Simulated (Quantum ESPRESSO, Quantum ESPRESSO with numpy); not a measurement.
# Strain and the band edges of GeF2 (invented, fluorite type), part 2 of 2

What does a small strain do to the gap and valleys of GeF2 (invented, fluorite type)? The cell was relaxed beforehand at this level; its volume lies 27.5 % over that of the starting entry.

Quantum ESPRESSO 7.5; DFT LDA, scalar-relativistic, plane waves, GBRV ultrasoft pseudopotentials.

So far. Step 10 (Ground state of the strained cell: along z, -1 %): The run ends at a pressure of 1.93 GPa.

## Step 14: Ground state of the strained cell: shear along [111], -1 %

The cell differs from the one that the last finished run ended in (a 3.832 → 3.756 Å, b 3.832 → 3.756 Å, c 3.832 → 3.756 Å, α 58.7 → 61.3°, β 58.7 → 61.3°, γ 58.7 → 61.3°).

The input, relax.in:

```
&CONTROL
  calculation   = 'relax'
  prefix        = 'x'
  outdir        = './tmp'
  pseudo_dir    = './pseudo'
  tprnfor       = .true.
  tstress       = .true.
  forc_conv_thr = 1.5d-04
  etot_conv_thr = 1.0d-06
  nstep         = 40
/
&SYSTEM
  ibrav       = 0
  nat         = 3
  ntyp        = 2
  ecutwfc     = 45.0
  ecutrho     = 270.0
  occupations = 'fixed'
  nbnd        = 16
/
&ELECTRONS
  conv_thr         = 1.0d-10
  mixing_beta      = 0.7
  electron_maxstep = 100
/
&IONS
/
ATOMIC_SPECIES
 Ge     72.6300  Ge.upf
 F      18.9984  F.upf
CELL_PARAMETERS angstrom
    -0.053649093    2.655630110    2.655630110
     2.655630110   -0.053649093    2.655630110
     2.655630110    2.655630110   -0.053649093
ATOMIC_POSITIONS crystal
 Ge     0.000000000   0.000000000   0.000000000
 F      0.250000000   0.250000000   0.250000000
 F      0.750000000   0.750000000   0.750000000
K_POINTS automatic
 6 6 6 0 0 0
```

Launch:

```bash
OMP_NUM_THREADS=1 mpirun -n 4 pw.x -nk 4 -in relax.in > relax.out
```

Wall time 12 s (4 MPI ranks of Arm Neoverse V1, shared host); peak memory 0.28 GiB; 48 s of CPU time.

The relaxation ends 0.4 meV an atom lower, with a largest force of 1.6e-4 eV/Å.

## Step 15: Strained cell: shear along [111], -1 %

The input, bands.in:

```
&CONTROL
  verbosity = 'high'
  calculation   = 'bands'
  prefix        = 'x'
  outdir        = './tmp'
  pseudo_dir    = './pseudo'
/
&SYSTEM
  nbnd = 20
  ibrav       = 0
  nat         = 3
  ntyp        = 2
  ecutwfc     = 45.0
  ecutrho     = 270.0
  occupations = 'fixed'
/
&ELECTRONS
  diago_full_acc = .true.
  diago_thr_init = 1.0d-9
  conv_thr         = 1.0d-10
  mixing_beta      = 0.7
  electron_maxstep = 100
/
ATOMIC_SPECIES
 Ge     72.6300  Ge.upf
 F      18.9984  F.upf
CELL_PARAMETERS angstrom
    -0.053649093    2.655630110    2.655630110
     2.655630110   -0.053649093    2.655630110
     2.655630110    2.655630110   -0.053649093
ATOMIC_POSITIONS crystal
 Ge     0.000000000   0.000000000   0.000000000
 F      0.251616291   0.251616291   0.251616291
 F      0.748383709   0.748383709   0.748383709
K_POINTS crystal
 7
   0.000000000  0.398557038  0.398557038 1
   0.398557038  0.000000000  0.398557038 1
   0.398557038  0.398557038  0.000000000 1
   0.000000000  0.500000000  0.000000000 1
   0.500000000  0.000000000  0.000000000 1
   0.000000000  0.000000000  0.500000000 1
   0.500000000  0.500000000  0.500000000 1
```

Launch:

```bash
OMP_NUM_THREADS=1 mpirun -n 4 pw.x -nk 4 -in bands.in > bands.out
```

The job ended after 1.2 s (4 MPI ranks; peak memory 0.28 GiB; 4.4 s of CPU time).

From the highest filled level of the list; bands 1 to 14 are filled. Levels at the listed points:

| k1 | k2 | k3 | band 12 (eV) | band 13 (eV) | band 14 (eV) | band 15 (eV) | band 16 (eV) | band 17 (eV) |
| --- | --- | --- | --- | --- | --- | --- | --- | --- |
| 0 | 0.3986 | 0.3986 | -2.554 | -2.536 | -0.5275 | 3.652 | 7.094 | 7.254 |
| 0.3986 | 0 | 0.3986 | -2.554 | -2.536 | -0.5275 | 3.652 | 7.094 | 7.254 |
| 0.3986 | 0.3986 | 0 | -2.554 | -2.536 | -0.5275 | 3.652 | 7.094 | 7.254 |
| 0 | 0.5 | 0 | -3.648 | -3.595 | -0.0102 | 4.751 | 6.545 | 6.75 |
| 0.5 | 0 | 0 | -3.648 | -3.595 | -0.0102 | 4.751 | 6.545 | 6.75 |
| 0 | 0 | 0.5 | -3.648 | -3.595 | -0.0102 | 4.751 | 6.545 | 6.75 |
| 0.5 | 0.5 | 0.5 | -3.673 | -3.673 | 0 | 4.992 | 6.581 | 6.581 |

## Step 16: Deformation potentials

Levels of different cells share no zero. Differences between bands need none; single edges are taken against the potential at the nuclei and a deep semicore band.

This step: DFT LDA, scalar-relativistic, plane waves, GBRV ultrasoft pseudopotentials (Quantum ESPRESSO with numpy post-processing).

This step gave:

| Item | Value |
| --- | --- |
| bulk modulus | 109.9 GPa |
| conduction volume potential | -1.342 eV, from the deepest semicore band |
| valence volume potential | -2.172 eV, from the deepest semicore band |
| C11 | 168.5 GPa |
| C12 | 80.2 GPa |
| C44 | 21.5 GPa |
| Ξu of the Δ valleys | 5.492 eV, Herring-Vogt Xi_u of that conduction valley |
| effective acoustic potentials | 4.93 eV, electrons, as the scattering model takes them: the volume part, with a shear part where a uniaxial potential or b and d were obtained; below cubic symmetry the r.m.s. over the strain directions that were run, each counted once |
| volume deformation potential of the gap | 0.831 eV, dE_gap/dlnV |
| pressure coefficient of the gap | -7.6 meV/GPa |

Central differences at +-0.01; hydro per unit volume strain; trig: xy = yz = xz; mean over a degenerate set; potential at the nuclei: smooth potential under a Gaussian of 0.2 Å, mean over atoms; neither reference gives absolute potentials. Deformation, by row:

| strain | band | point | kx (Å⁻¹) | ky (Å⁻¹) | kz (Å⁻¹) | dE/d(strain), from the electrostatic potential at the nuclei (eV) | the same from the deepest semicore band (eV) | lowest branch less the mean (eV) | highest branch less the mean (eV) |
| --- | --- | --- | --- | --- | --- | --- | --- | --- | --- |
| hydro | conduction | Γ-X 0.80 | 0.934 | 0 | 0 | -4.247 | -1.342 | - | - |
| hydro | valence | L | -0.586 | 0.586 | -0.586 | -5.077 | -2.172 | - | - |
| zz | conduction | Γ-X 0.80 | 0.934 | 0 | 0 | -6.077 | -3.161 | - | - |
| zz | conduction | Γ-X 0.80 | 0 | 0 | 0.934 | -0.585 | 2.331 | - | - |
| zz | valence | L | -0.586 | 0.586 | -0.586 | -5.074 | -2.157 | - | - |
| trig | conduction | Γ-X 0.80 | 0.934 | 0 | 0 | 0.023 | 0.002 | - | - |
| trig | valence | L | -0.586 | 0.586 | -0.586 | 0.441 | 0.42 | - | - |
| trig | valence | L | -0.586 | -0.586 | -0.586 | -1.216 | -1.237 | - | - |

One per cent more volume, by uniform scaling, moves the gap of 3.66 eV by +8 meV.

## Step 17: What came out

```yaml
bulk_modulus: 109.9 GPa
conduction_volume_potential: -1.342 eV, from the deepest semicore band
valence_volume_potential: -2.172 eV, from the deepest semicore band
c11: 168.5 GPa
c12: 80.2 GPa
c44: 21.5 GPa
u_of_the_delta_valleys: 5.492 eV, Herring-Vogt Xi_u of that conduction valley
effective_acoustic_potentials: 4.93 eV, electrons, as the scattering model takes them: the volume part, with a shear part where a uniaxial potential or b and d were obtained; below cubic symmetry the r.m.s. over the strain directions that were run, each counted once
volume_deformation_potential_of_the_gap: 0.831 eV, dE_gap/dlnV
pressure_coefficient_of_the_gap: -7.6 meV/GPa
```

**Reading.** The gap changes by 0.83 eV per unit of uniform volume strain, and by -8 meV per GPa of hydrostatic pressure. Uniform shrinking of the cell narrows the gap. A stretch along a cube axis splits the equivalent conduction valleys, which repopulates them and changes the conductivity mass. Differences between bands need no reference. Shifts of a single edge depend on the reference, and neither one used here is absolute. Spin–orbit coupling is left out, which can shift and split bands of the heavier elements. The structure was built on a prototype and is not known to exist; its stability against other structures was not tested. A zone-centre mode is imaginary: this structure is unstable and would distort.

[Launcher and loader lines and one remark on files are left out of these logs.]

[Logs are printed without paths, hosts, clocks, repeated set-up lines and the standing remarks that a program may print on its own settings, such as how far it seeks lower states.]

[Hosts, paths, dates, database ids (printed as entryN), source tags and the programs' standing remarks are cut or masked in the printed files.]
